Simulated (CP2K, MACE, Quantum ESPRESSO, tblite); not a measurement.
# Binding in MoTe2 on Al2O3(0001) (101 atoms), from plane waves to learned potentials

How much energy holds the two parts of MoTe2 on Al2O3(0001) (101 atoms) together at one geometry, and how far do cheaper bases, tight binding and learned potentials lie from plane waves?

Results are calculated, not measured.

## (1) The cell

The cell holds 101 atoms (32 Al, 48 O, 7 Mo and 14 Te), with edges of 9.39, 9.39 and 29.81 Å. Recipe: 1 layer(s) of MoTe2 at its own lattice constant on a slab of Al2O3(0001) strained in the plane by up to 2.4 % to a common cell of 76 Å^2; gaps of 2.95 Å as starting values, 15 Å of vacuum, lowest layers held; not relaxed, displaced by a Gaussian of 0.01 Å. Lattice constants are starting values near those of PBE. Regions: Al2O3(0001), 80 atoms; MoTe2, 21 atoms.

## (2) The reference input

Quantum ESPRESSO 7.5: Kohn-Sham DFT, PBE+D3(BJ), SSSP efficiency 1.3.0 pseudopotentials, plane waves. Its input, pw.in, for the unchanged cell:

```
&control
  calculation = 'scf'
  pseudo_dir = './pseudo'
  outdir = './tmp'
  disk_io = 'none'
  tprnfor = .true.
/
&system
  ibrav = 0
  nat = 101
  ntyp = 4
  ecutwfc = 60
  ecutrho = 480
  nosym = .true.
  occupations = 'smearing'
  smearing = 'fd'
  degauss = 0.003675
  vdw_corr = 'dft-d3'
  dftd3_version = 4
  dftd3_threebody = .false.
/
&electrons
  conv_thr = 5.1e-07
  electron_maxstep = 100
  mixing_beta = 0.4
  mixing_mode = 'local-TF'
  diagonalization = 'david'
/
ATOMIC_SPECIES
Al 26.982 Al.upf
O 15.999 O.upf
Mo 95.950 Mo.upf
Te 127.600 Te.upf
CELL_PARAMETERS angstrom
9.39242 0.00000 0.00000
4.69621 8.13407 0.00000
0.00000 0.00000 29.81161
ATOMIC_POSITIONS crystal
Al 0.33544 0.33258 0.25140
O 0.49833 0.15416 0.27918
O 0.34923 0.99906 0.28006
O 0.15194 0.34870 0.27926
[... 95 atom lines left out ...]
Te 0.95380 0.80835 0.74862
Te 0.95548 0.80772 0.62705
K_POINTS gamma
```

```console
$ OMP_NUM_THREADS=1 mpirun -np 4 pw.x -in pw.in > output.txt
```

Wall time 17 min (4 MPI ranks of Arm Neoverse V2, shared host); peak memory 8.1 GiB; 67 min of CPU time.

It converged with an r.m.s. force component of 1.2 eV/Å.

## (3) Programs and settings

Every level solves the same cells as single points, and levels with atom-centred bases add cells with ghost atoms. CPU time is summed over a level's finished runs, on a host shared with the other runs, so it is rough; the force column is the median over cells of the r.m.s. difference of force components from the reference.

| level | basis or training data | k-points | runs finished | CPU time | peak memory (GiB) | force difference (meV/Å) |
| --- | --- | --- | --- | --- | --- | --- |
| QE, PBE+D3(BJ) | plane waves, SSSP efficiency, 60/480 Ry | Γ | 3 of 3 | 1.9 h | 8.1 | reference |
| CP2K double zeta, PBE+D3(BJ) | DZVP-UZH, GTH-PBE potentials, 600 Ry | Γ | 5 of 5 | - | - | 71 |
| QE, PBE | plane waves, SSSP efficiency, 60/480 Ry | Γ | 3 of 3 | 1.8 h | 8.0 | 32 |
| tblite GFN1-xTB | tight binding with its own dispersion term | Γ | 3 of 3 | - | - | 566 |
| MACE MP-0b3 medium | trained on PBE(+U) plane-wave data | - | 3 of 3 | - | - | 169 |
| MACE MPA-0 medium | trained on PBE(+U) plane-wave data | - | 3 of 3 | - | - | 157 |

The reference's own r.m.s. force component runs from 139 to 1420 meV/Å over these cells.

## (4) Interaction energy

Whole cell less its two parts, each frozen at its place in the whole and solved in the same cell at the same level, so that each level's energy zero cancels. The face is 76.40 Å²; the nearest atoms of the two parts stand 2.96 Å apart. Counterpoise: each part solved again with the other's basis functions left in place, without its atoms.

| level | interaction (eV) | per area (meV/Å²) | with counterpoise (meV/Å²) | pairwise dispersion term (meV/Å²) | the rest (meV/Å²) | net force on the upper part, outwards (eV/Å) |
| --- | --- | --- | --- | --- | --- | --- |
| QE, PBE+D3(BJ) | -4.221 | -55.2 | - | -27.8 | -27.5 | -2.98 |
| CP2K double zeta, PBE+D3(BJ) | -4.216 | -55.2 | -51.4 | -27.4 | -27.7 | -3.03 |
| QE, PBE | -2.098 | -27.5 | - | - | - | -1.75 |
| tblite GFN1-xTB | -24.085 | -315.3 | - | - | - | -6.26 |
| MACE MP-0b3 medium | -2.257 | -29.5 | - | - | - | -2.45 |
| MACE MPA-0 medium | -0.607 | -7.9 | - | - | - | -1.82 |

The rest is the uncorrected interaction less the dispersion term. Worked for the reference: -62660.4835 eV for the whole, less -44532.8889 and -18123.3739 eV for the parts, leaves -4.2207 eV; over 76.40 Å² that is -55.2 meV/Å², or -0.89 J/m².

## (5) What came out

With plane waves (PBE+D3(BJ)) the parts bind by 55.2 meV/Å² at this geometry: the dispersion term gives -27.8 and the rest -27.5 meV/Å². The reference's net force on the upper part is 3.0 eV/Å towards the lower one, so its minimum lies at another spacing. CP2K double zeta, PBE+D3(BJ) gives -55.2 meV/Å²; counterpoise takes 3.8 off the binding and leaves -51.4, farther from the reference.

CP2K double zeta, PBE+D3(BJ) shares the reference's dispersion term within 1 meV/Å², so agreement with it tests only the rest. QE, PBE gives -27.5 meV/Å², which is the reference less its dispersion term, as it must be. The learned potentials give -29.5 (MACE MP-0b3 medium) and -7.9 (MACE MPA-0 medium) meV/Å². They carry no dispersion term, so the fair yardstick is the reference without it, -27.5 meV/Å². MACE MPA-0 medium lies over 10 meV/Å² from it. tblite GFN1-xTB gives -315.3 meV/Å², 5.7 times the reference.

Caveats: The parts are frozen, so their deformation isn't counted. Without counterpoise, atom-centred bases tend to overbind, since each part borrows the other's functions; counterpoise can overcorrect a small basis. The parts also feel their periodic images across the vacuum, and no dipole correction is made. No level relaxed the geometry, so these aren't equilibrium binding energies. The reference samples only Γ, in a cell whose shortest periodic width is 8 Å. Spin–orbit coupling is left out, which matters for the levels of the heavy elements. The reference isn't exact: its cutoffs and mesh weren't converged further here. Training data of the kind PBE(+U) carry a Hubbard term for Mo in oxides and fluorides, which the DFT levels here lack. The learned potentials mimic data converged in k, so the sampling error of the reference's coarse mesh counts against them here, while programs on the same mesh share it. The reference has no spin polarisation, so local moments can't form. Where levels are smeared, the DFT runs use Fermi–Dirac occupations at 580 K (0.05 eV), and energies are free energies.

[Logs are printed without paths, hosts, clocks, repeated set-up lines and the standing remarks that a program may print on its own settings, such as how far it seeks lower states.]

[Hosts, paths, dates, database ids (printed as entryN), source tags and the programs' standing remarks are cut or masked in the printed files.]
